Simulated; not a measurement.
**Simulated STM of W2NOS MXene, 2 layers, AB**

Aim: Tersoff-Hamann images and vacuum spectra of W2NOS MXene, 2 layers, AB.

Calculated with an electronic-structure code; plane-wave DFT, r2SCAN-D4, built-in PAW, in the first sound run; inputs show where later runs differ.

**1. The structure**

The cell holds 10 atoms: 2 S, 4 W, 2 N and 2 O. Cell: a = 3.054 Å, b = 3.054 Å, c = 58.384 Å, α = 90.0°, β = 90.0°, γ = 120.0°. Vacuum lies along c.

**2. Relaxing the slab**

The starting cell is a guess, so the in-plane lattice and the atoms are relaxed first, with the slab cut off from its images along the normal.

File input.yaml:

```yaml
crystal:
  lattice:
    - [3.053908, 0.0, 0.0]
    - [-1.526954, 2.6447619088, 0.0]
    - [0.0, 0.0, 58.3842227452]
  atoms:
    - { symbol: S, position: [0.3333333333, 0.6666666667, 0.3828088985] }
    - { symbol: W, position: [0.6666666667, 0.3333333333, 0.4133584893], spin: 1.0 }
    - { symbol: "N", position: [0.0, 0.0, 0.4339974681] }
    - { symbol: W, position: [0.3333333333, 0.6666666667, 0.4546364469], spin: 1.0 }
    - { symbol: O, position: [0.6666666667, 0.3333333333, 0.4747363255] }
    - { symbol: S, position: [0.6666666667, 0.3333333333, 0.5252636745] }
    - { symbol: W, position: [0.0, 0.0, 0.5558132653], spin: -1.0 }
    - { symbol: "N", position: [0.3333333333, 0.6666666667, 0.5764522441] }
    - { symbol: W, position: [0.6666666667, 0.3333333333, 0.5970912229], spin: -1.0 }
    - { symbol: O, position: [0.0, 0.0, 0.6171911015] }
  periodic: [true, true, false]
magnetization:
  spin_polarized: true
kpoints:
  mp_grid: { grid: [10, 10, 1] }
hamiltonian:
  xc: r2scan
  dispersion: d4
scf:
  occupations: { method: fermi_dirac, width: 0.05 }
  convergence: { dr2_threshold: 1.0e-09 }
relax:
  f_tol: 0.015
  max_steps: 90
  cell: {}
output:
  write_potential: true
  write_density: true
  volumetric_format: npy
```

Launch:

```sh
dft run input.yaml --threads 4 --pin off --max-ram 12288MiB --backend cpu --events-out ev --progress --plain --runs-dir out
```

Numbers of over 12 decimals in the logs are rounded to 6 here.

The program printed:

```text
Warning: relax.cell: scf.convergence.dr2_threshold = 1e-9 eV is looser than the 1.78271420961e-10 eV advised for a relaxation that steers and ends on the stress (1e-10 eV for each atom of the cell: 10, times the square of relax.cell.stress_2d_tol = 0.05 N/m over 23.7 Å (the atoms' height at the walk's start and 5 Å past either face), 2.111e-2 GPa, over a crystal's default 0.05). What an SCF threshold leaves in a stress goes as its square root, and in the free energy as the threshold itself, and one threshold admits the most on a small cell: [figures from the program's tests cut] Set scf.convergence.dr2_threshold to 1.78271420961e-10 eV or tighter. [rest of the remark cut]
Engine: dft, aarch64-unknown-linux-gnu
Pseudopotentials: kind: paw
Pseudopotential: S, paw, valence charge 6, recommended cutoff 500 eV (meta_gga), S.paw
Pseudopotential: W, paw, valence charge 14, recommended cutoff 500 eV (meta_gga), W.paw
Pseudopotential: N, paw, valence charge 5, recommended cutoff 500 eV (meta_gga), N.paw
Pseudopotential: O, paw, valence charge 6, recommended cutoff 500 eV (meta_gga), O.paw
Functional definition: r2SCAN
  parameter k0 = 0.174
  parameter k1 = 0.065
  parameter a1 = 4.9479
  exchange = r2scan_x(k0 = k0, k1 = k1, a1 = a1)
  correlation = r2scan_c
Crystal: 10 atoms, lattice volume = 471.561 Å³
Basis set: ecut = 500 eV, 12141 PW (Γ), exchange–correlation on 96×96×1728 points (64 copies of the dense FFT grid, shifted against one another)
Bands: 57, of which v1, the nominal top of the filled ones, is band 45 counted from 1 (44 counted from 0)
Symmetry: 6 space group operations
Space group: P3m1 (ITA 156), of the structure as read, at distance tolerance 7.8e-5 Å
Magnetic group: BNS 156.49 (UNI 1279), of the structure as read, at distance tolerance 7.8e-5 Å
k-points: 14 of 100 (time reversal used)
Non-local potential: S, projectors of the file, l = 0: 2, l = 1: 2, l = 2: 2
Non-local potential: W, projectors of the file, l = 0: 3, l = 1: 2, l = 2: 2, l = 3: 1
Non-local potential: N, projectors of the file, l = 0: 2, l = 1: 2, l = 2: 1
Non-local potential: O, projectors of the file, l = 0: 2, l = 1: 2, l = 2: 1
PAW form: soft (Blöchl's): semilocal exchange-correlation on the pseudo side does not see the compensation charge
PAW frozen core: S, regenerated for the run's functional (the file was generated under x = pbe(κ = 0.804, μ = 0.219515), c = pbe(β = 0.066725))
PAW frozen core: W, regenerated for the run's functional (the file was generated under x = pbe(κ = 0.804, μ = 0.219515), c = pbe(β = 0.066725))
PAW frozen core: N, regenerated for the run's functional (the file was generated under x = pbe(κ = 0.804, μ = 0.219515), c = pbe(β = 0.066725))
PAW frozen core: O, regenerated for the run's functional (the file was generated under x = pbe(κ = 0.804, μ = 0.219515), c = pbe(β = 0.066725))
PAW one-centre angular grid: S, 302 points (default); XC on 160 Gauss nodes
PAW one-centre angular grid: W, 590 points (default); XC on 160 Gauss nodes
PAW one-centre angular grid: N, 302 points (default); XC on 160 Gauss nodes
PAW one-centre angular grid: O, 302 points (default); XC on 160 Gauss nodes
Initial density: superposition of atomic densities (neutral atoms: chi_scale 0, normalization atom)
Starting moments: Σ|m| = 4 μB on 4 of 10 sites
Starting magnetic order: compensated ferrimagnet; no operation exchanges its spin sublattices
Initial wavefunctions: pseudopotential atomic-orbital guess
Functional: x = r2scan, c = r2scan; τ floored in thin density (d = 2e-4 eV/Å³)
SCF iter   1: F=—  HF=-45312.242944 eV  |F-HF|=—  |Δ(HF+E_count)|=         —  Δρ=3.20e-2 (↑3.20e-2 ↓3.20e-2)  dr2=2.38e1  dr2_τ=5.68e-1  dr2_m=1.52e-1  M=0.002 μB ∫|m|=2.526 μB  β_m=0.30  ethr=3.10e-3  ⟨swp⟩=13.5  Hψ=11415  notcnv=0  defer=9
Mixer restart at iter 1: flushing history
preconditioner: auto → LDOS  [metal: Δε(μ)=0.008 eV  Ē_g=10.842 eV  σ=0.050 eV  W_gap=0.04  n_scr=38 (ndim 8)  ℏωp=13.0 eV  f_vac=0.709  D(μ)=6.07/eV (n_scr^D=28)]
spin=Collinear: LDOS preconditioning applied to the charge; magnetization (m = ρ↑ − ρ↓) channel mixes plain (no charge-response kernel on spin).
SCF iter   2: F=—  HF=-45309.863444 eV  |F-HF|=—  |Δ(HF+E_count)|=    2.38e0  Δρ=2.13e-2 (↑2.13e-2 ↓2.13e-2)  dr2=1.13e1  dr2_τ=4.80e-2  dr2_m=8.39e-2  M=0.005 μB ∫|m|=2.437 μB  β_m=0.30  ethr=3.10e-3  ⟨swp⟩=3.5  Hψ=3441  notcnv=0  defer=67  κ⁻¹=1.0e0(r=1)
SCF iter   3: F=—  HF=-45307.917089 eV  |F-HF|=—  |Δ(HF+E_count)|=    1.95e0  Δρ=6.66e-3 (↑6.66e-3 ↓6.65e-3)  dr2=7.10e-1  dr2_τ=1.12e-2  dr2_m=1.63e-2  M=0.011 μB ∫|m|=2.164 μB  β_m=0.30  ethr=3.10e-3  ⟨swp⟩=5.0  Hψ=4419  notcnv=0  defer=68  κ⁻¹=7.1e-2(r=2)
SCF iter   4: F=—  HF=-45307.918099 eV  |F-HF|=—  |Δ(HF+E_count)|=   1.01e-3  Δρ=3.92e-3 (↑3.92e-3 ↓3.92e-3)  dr2=1.66e-1  dr2_τ=3.10e-3  dr2_m=8.23e-3  M=0.010 μB ∫|m|=2.021 μB  β_m=0.79  ethr=7.89e-4  ⟨swp⟩=3.7  Hψ=3434  notcnv=0  defer=62  κ⁻¹=6.2e-3(r=3)
SCF iter   5: F=—  HF=-45308.018046 eV  |F-HF|=—  |Δ(HF+E_count)|=         —  Δρ=2.05e-3 (↑2.04e-3 ↓2.05e-3)  dr2=1.27e-2  dr2_τ=1.76e-3  dr2_m=1.44e-2  M=-0.011 μB ∫|m|=1.447 μB  β_m=0.30  ethr=1.84e-4  ⟨swp⟩=3.5  Hψ=4029  notcnv=0  defer=62  κ⁻¹=6.2e-3(r=3)
SCF iter   6: F=—  HF=-45308.020142 eV  |F-HF|=—  |Δ(HF+E_count)|=   2.10e-3  Δρ=1.60e-3 (↑1.60e-3 ↓1.60e-3)  dr2=6.63e-3  dr2_τ=1.16e-4  dr2_m=9.30e-3  M=-0.014 μB ∫|m|=1.390 μB  β_m=0.30  ethr=1.41e-5  ⟨swp⟩=3.0  Hψ=3229  notcnv=0  defer=62  κ⁻¹=3.2e-4(r=4)
SCF iter   7: F=—  HF=-45308.025908 eV  |F-HF|=—  |Δ(HF+E_count)|=   5.77e-3  Δρ=9.39e-4 (↑9.39e-4 ↓9.39e-4)  dr2=1.47e-3  dr2_τ=4.74e-5  dr2_m=3.60e-3  M=-0.019 μB ∫|m|=1.262 μB  β_m=1.00  ethr=7.37e-6  ⟨swp⟩=3.1  Hψ=3538  notcnv=0  defer=62  κ⁻¹=1.2e-4(r=5)
SCF iter   8: F=—  HF=-45308.030805 eV  |F-HF|=—  |Δ(HF+E_count)|=   4.90e-3  Δρ=4.77e-4 (↑4.61e-4 ↓4.77e-4)  dr2=5.99e-4  dr2_τ=1.00e-4  dr2_m=8.05e-4  M=-0.025 μB ∫|m|=1.050 μB  β_m=1.00  ethr=1.63e-6  ⟨swp⟩=4.1  Hψ=4392  notcnv=0  defer=61  κ⁻¹=2.0e-5(r=6)
SCF iter   9: F=—  HF=-45308.032600 eV  |F-HF|=—  |Δ(HF+E_count)|=   1.79e-3  Δρ=3.10e-4 (↑2.93e-4 ↓3.10e-4)  dr2=3.79e-4  dr2_τ=4.21e-5  dr2_m=3.09e-4  M=-0.025 μB ∫|m|=0.882 μB  β_m=1.00  ethr=6.65e-7  ⟨swp⟩=3.7  Hψ=3993  notcnv=0  defer=60  κ⁻¹=5.5e-6(r=7)
SCF iter  10: F=—  HF=-45308.031621 eV  |F-HF|=—  |Δ(HF+E_count)|=   9.79e-4  Δρ=1.08e-4 (↑9.66e-5 ↓1.08e-4)  dr2=2.52e-4  dr2_τ=2.66e-6  dr2_m=3.06e-5  M=-0.020 μB ∫|m|=0.744 μB  β_m=1.00  ethr=4.21e-7  ⟨swp⟩=4.1  Hψ=4232  notcnv=0  defer=60  κ⁻¹=2.8e-6(r=8)
[...]
SCF iter   2: F=—  HF=-45309.270845 eV  |F-HF|=—  |Δ(HF+E_count)|=   3.42e-5  Δρ=4.79e-5 (↑4.79e-5 ↓4.79e-5)  dr2=4.40e-6  dr2_τ=1.42e-6  dr2_m=4.60e-12  M=-0.000 μB ∫|m|=0.000 μB  β_m=0.31  ethr=1.12e-8  ⟨swp⟩=4.4  Hψ=4584  notcnv=0  κ⁻¹=1.0e0(r=1)
SCF iter   3: F=—  HF=-45309.270850 eV  |F-HF|=—  |Δ(HF+E_count)|=   4.29e-6  Δρ=3.23e-5 (↑3.23e-5 ↓3.23e-5)  dr2=2.03e-6  dr2_τ=6.23e-7  dr2_m=3.86e-12  M=-0.000 μB ∫|m|=0.000 μB  β_m=0.30  ethr=4.89e-9  ⟨swp⟩=1.1  Hψ=1598  notcnv=0  κ⁻¹=2.9e-2(r=2)
SCF iter   4: F=—  HF=-45309.270853 eV  |F-HF|=—  |Δ(HF+E_count)|=   3.70e-6  Δρ=2.90e-6 (↑2.90e-6 ↓2.88e-6)  dr2=1.34e-7  dr2_τ=5.00e-9  dr2_m=3.41e-12  M=0.000 μB ∫|m|=0.000 μB  β_m=0.30  ethr=2.26e-9  ⟨swp⟩=3.0  Hψ=3411  notcnv=0  κ⁻¹=8.6e-4(r=3)
SCF iter   5: F=—  HF=-45309.270853 eV  |F-HF|=—  |Δ(HF+E_count)|=   6.34e-8  Δρ=1.50e-6 (↑1.49e-6 ↓1.50e-6)  dr2=1.18e-8  dr2_τ=1.91e-9  dr2_m=1.60e-12  M=0.000 μB ∫|m|=0.000 μB  β_m=0.30  ethr=1.49e-10  ⟨swp⟩=2.9  Hψ=2955  notcnv=0  κ⁻¹=7.5e-4(r=4)
SCF iter   6: F=—  HF=-45309.270853 eV  |F-HF|=—  |Δ(HF+E_count)|=   3.45e-8  Δρ=7.71e-7 (↑7.67e-7 ↓7.71e-7)  dr2=3.32e-9  dr2_τ=2.25e-10  dr2_m=9.87e-13  M=0.000 μB ∫|m|=0.000 μB  β_m=0.30  ethr=1.31e-11  ⟨swp⟩=3.9  Hψ=3508  notcnv=0  κ⁻¹=1.0e-4(r=5)
SCF iter   7: F=—  HF=-45309.270853 eV  |F-HF|=—  |Δ(HF+E_count)|=   1.58e-8  Δρ=3.06e-7 (↑3.05e-7 ↓3.06e-7)  dr2=4.52e-10  dr2_τ=4.83e-11  dr2_m=4.76e-13  M=0.000 μB ∫|m|=0.000 μB  β_m=0.56  ethr=3.69e-12  ⟨swp⟩=3.5  Hψ=3785  notcnv=0  κ⁻¹=8.6e-6(r=6)
SCF iter   8: F=-45309.270853 eV  HF=-45309.270853 eV  |F-HF|=3.38e-9  |Δ(HF+E_count)|=   3.37e-9  Δρ=1.31e-7 (↑1.31e-7 ↓1.31e-7)  dr2=1.79e-10  dr2_τ=9.78e-12  dr2_m=1.45e-13  M=0.000 μB ∫|m|=0.000 μB  ethr=1.00e-12  ⟨swp⟩=16.2  Hψ=15252  notcnv=0
the starting moments were not kept: the SCF closed with an absolute magnetisation of 2.9e-6 μB, where they sum to 4 μB in size (4 sites). That is at most 0.1 of that sum. Measured as dr2_m measures the in/out step, that magnetisation stands 6.8e-13 eV from none, at or under the dr2_threshold of 1.0e-9 eV: it is no larger than a step whose dr2_m would equal this threshold.
SCF 10 converged in 8 iterations: F = -45309.270853 eV  dr2 = 1.79e-10
relax step  10: F+E_penalty+E_count = -45309.27085334 eV  Δ(F+E_penalty+E_count) = +5.418e-3 eV  max|allowed force component| = 1.175e-3 eV/Å  Δτ_max = 0.0000 Å  P = -0.003 N/m  Ω = 434.984 Å³  fix = [c, alpha, beta]  reactions: c -0.000 N/m  stress off target by 2.56e-3 N/m on what of the cell is left free  SCF on the basis re-selected at this cell (its energy is not comparable with the rows above)  (8 SCF iters)
basis re-selected at this cell: Δ(F+E_penalty+E_count) = +5.418e-3 eV, ΔP = -0.004 N/m vs the last step (what re-selecting the basis moved, of the pressure what is left beyond the Pulay correction that the steps carried, after the strain that the cell walked since its last selection, with what the two solves' SCF thresholds leave and, on support functions, any second-order correction that the steps lacked; it is no m [...]
WARN: The output density's exchange-correlation potential varies sharply where the density is thin. Do not read a vacuum level from v_tot or v_xc, or from such a field of the output density. On a cell that repeats whose density bears no net charge and no dipole along the vacuum's axis use v_es (v_loc + v_h of the components); under efield.dipole_correction with no amplitude use v_es + v_field, which holds any externa [...]
SCF converged after 8 iterations
Stability not checked: this state was not tested for a lower state beside it, because the mixer in use, unlike msr1, does not test its closes by its own steps (another_mixer; see scf.mixing.algorithm and scf.lower_state_search)
Magnetization: 0.0000 μB (45.0000 up, 45.0000 down)
Absolute magnetization: 0.0000 μB (∫|ρ↑−ρ↓|, with the PAW one-centre terms)
Spin contamination: 0.0000 ħ² per cell (⟨S²⟩ above its minimum at these occupations)
Per-site moments (μB) at R_I (Å): [(-6.510658522118944e-8, 0.974808), (2.0732235324879795e-7, 0.947265), (3.821117430655118e-8, 0.886008), (5.161001584263779e-7, 0.849209), (9.135125609053e-8, 0.849209), (6.526964821747627e-8, 0.975198), (-1.074751335443146e-7, 0.947368), (-4.810012406287104e-8, 0.885761), (-5.003068776371135e-7, 0.846961), (-1.2003371191575925e-7, 0.846961)]
Free energy (F): -45309.270853 eV
Harris-Foulkes:  -45309.270853 eV  (|F-HF|=3.38e-9)
Internal energy: -45309.231323 eV  (E = F + TS)
E sigma→0 (E₀):  -45309.251088 eV
Entropy (-TS):   -0.039531 eV (-3.953 meV/atom)
Fermi energy:    -5.465122 eV
--- Per-component energies (eV) ---
  E_band       = -2532.223185
  E_kinetic    = 2644.974922
  E_local      = -892474.561584  (includes V_loc(G=0)·N_el)
  E_nonlocal   = 248.061835
  E_hartree    = 444615.430308
  E_xc         = -1447.277897
  E_vxc        = -1611.322399  (∫ρ·V_xc dr)
  E_paw        = -36169.406986  (= ΣΔE_a)
  E_vpaw       = -656.308958  (= ΣTr[D̂ρ^β])
  E_aug_tail   = 0.001817  (compensation charges beyond the density's cutoff)
  E_vtau       = 86.069668  (kinetic-family band-sum trace: ∫τ·v_τ [+ j·A + Jᵃ·Aᵃ] dr)
  E_ewald      = 437277.500038
  E_disp       = -1.259436  (pairwise vdW)
  E_core_change = -2.694340  (= ΣΔE_core)
  E_smearing   = -0.039531  (= −TS)
  E_closure    = -0.000000  (closes the sum)
  Σ components = -45309.270853   (vs F -45309.270853, Δ=0.00e0)
--- Forces (eV/Å), atoms counted from 1 ---
  atom   1  S     -0.00000000     0.00000000    -0.00116517
  atom   2  W      0.00000000     0.00000000     0.00074944
  atom   3  N      0.00000000     0.00000000     0.00008891
  atom   4  W      0.00000000    -0.00000000    -0.00055092
  atom   5  O     -0.00000000    -0.00000000     0.00052018
  atom   6  S     -0.00000000    -0.00000000    -0.00067315
  atom   7  W      0.00000000     0.00000000     0.00047333
  atom   8  N      0.00000000     0.00000000     0.00041315
  atom   9  W      0.00000000    -0.00000000    -0.00012034
  atom  10  O      0.00000000    -0.00000000     0.00035988
  max |Σ_I F_I| component: 9.53e-5 eV/Å
--- 2D stress c σ (N/m, compression-positive) ---
       -0.002557       0.000000      -0.000000
        0.000000      -0.002557       0.000000
       -0.000000       0.000000      -0.000000
  P = ½ c Tr σ = -0.0026 N/m
--- Band table (eV; the first three rows and the last of 28) ---
  k-point 0 ↑: bands = [... 41 lower, -7.4746, -6.2304, -6.2304, -6.2276, -6.2276, -5.4315, -5.4315, -5.4138, ... 8 higher]
  k-point 1 ↑: bands = [... 41 lower, -7.3965, -6.2518, -6.2227, -5.8867, -5.8720, -5.6287, -5.6102, -5.2958, ... 8 higher]
  k-point 2 ↑: bands = [... 41 lower, -7.6011, -6.4178, -6.2885, -5.8945, -5.8670, -5.5764, -5.5672, -4.5262, ... 8 higher]
  k-point 13 ↓: bands = [... 41 lower, -6.2009, -5.6821, -5.6417, -4.9551, -4.9273, -4.7028, -4.6746, -3.9459, ... 8 higher]
  the weakly bound empty levels are not read free of the cell's end (no_gap_told)
--- Relaxed structure (9 steps of the walk, 9 accepted, 1 SCFs on fresh bases) ---
  F+E_penalty+E_count = -45309.27085334 eV   max|allowed force component| = 1.175e-3 eV/Å   (the final SCF, on the basis selected at the relaxed cell)
  cell:  # Å, volume = 434.9836 Å³
    - [2.933077, 0, 0]
    - [-1.466538, 2.540119, 0]
    - [0, 0, 58.3842227452]
  atoms:
    - { symbol: S, position: [0.333333, 0.666667, 0.375175] }
    - { symbol: W, position: [0.666667, 0.333333, 0.403407] }
    - { symbol: N, position: [-2.7626555067535247e-17, -2.2204460492583913e-17, 0.429973] }
    - { symbol: W, position: [0.333333, 0.666667, 0.452604] }
    - { symbol: O, position: [0.666667, 0.333333, 0.472656] }
    - { symbol: S, position: [0.666667, 0.333333, 0.527936] }
    - { symbol: W, position: [-1.683757863191678e-17, -2.2204460492583898e-17, 0.556191] }
    - { symbol: N, position: [0.333333, 0.666667, 0.582764] }
    - { symbol: W, position: [0.666667, 0.333333, 0.605378] }
    - { symbol: O, position: [2.0256141662140146e-18, -2.2204460492583956e-17, 0.625265] }
```

The job ended after 15 min (4 threads of Arm Neoverse V1, shared host; peak memory 2.3 GiB).

Relaxation path:

```tsv
step	energy less that of the first step (eV)	largest force component (eV/Å)	volume (Å³)
1	0.0000	3.4515	471.56
2	-0.6513	1.2435	473.71
3	-0.9174	0.5670	467.60
4	-1.1765	0.5353	443.66
5	-1.2226	0.4029	434.25
6	-1.2426	0.1224	436.90
7	-1.2453	0.0357	434.70
8	-1.2454	0.0148	435.06
9	-1.2454	0.0010	434.98
10*	-1.2400	0.0012	434.98
```

Relaxation steps marked * repeat the geometry before them on a plane-wave basis chosen anew for their cell, so energy and pressure can jump there.

Forces are held to the 6 operations that the run works with; a distortion that breaks them can't arise in this run.

```tsv
cell as run	before	after	change
a (Å)	3.054	2.933	-4.0 %
b (Å)	3.054	2.933	-4.0 %
```

The atoms that moved most (Å, along periodic axes as changes of fractional coordinates times the final cell, across vacuum about the mean position):

```tsv
atom	dx	dy	dz	length
W2	0.000	0.000	-0.581	0.581
W9	0.000	0.000	0.484	0.484
O10	0.000	0.000	0.471	0.471
S1	0.000	0.000	-0.446	0.446
N8	0.000	0.000	0.369	0.369
N3	0.000	0.000	-0.235	0.235
S6	0.000	0.000	0.156	0.156
O5	0.000	0.000	-0.121	0.121
```

This step gave:

- energy at zero smearing: -45309.2511 eV

The lattice constant a goes from 3.054 to 2.933 Å.

(Part 1 of 3 ends here.)

[Logs are printed without paths, hosts, clocks, repeated set-up lines and the standing remarks that a program may print on its own settings, such as how far it seeks lower states.]

[Hosts, paths, dates, database ids (printed as entryN), source tags and the programs' standing remarks are cut or masked in the printed files.]
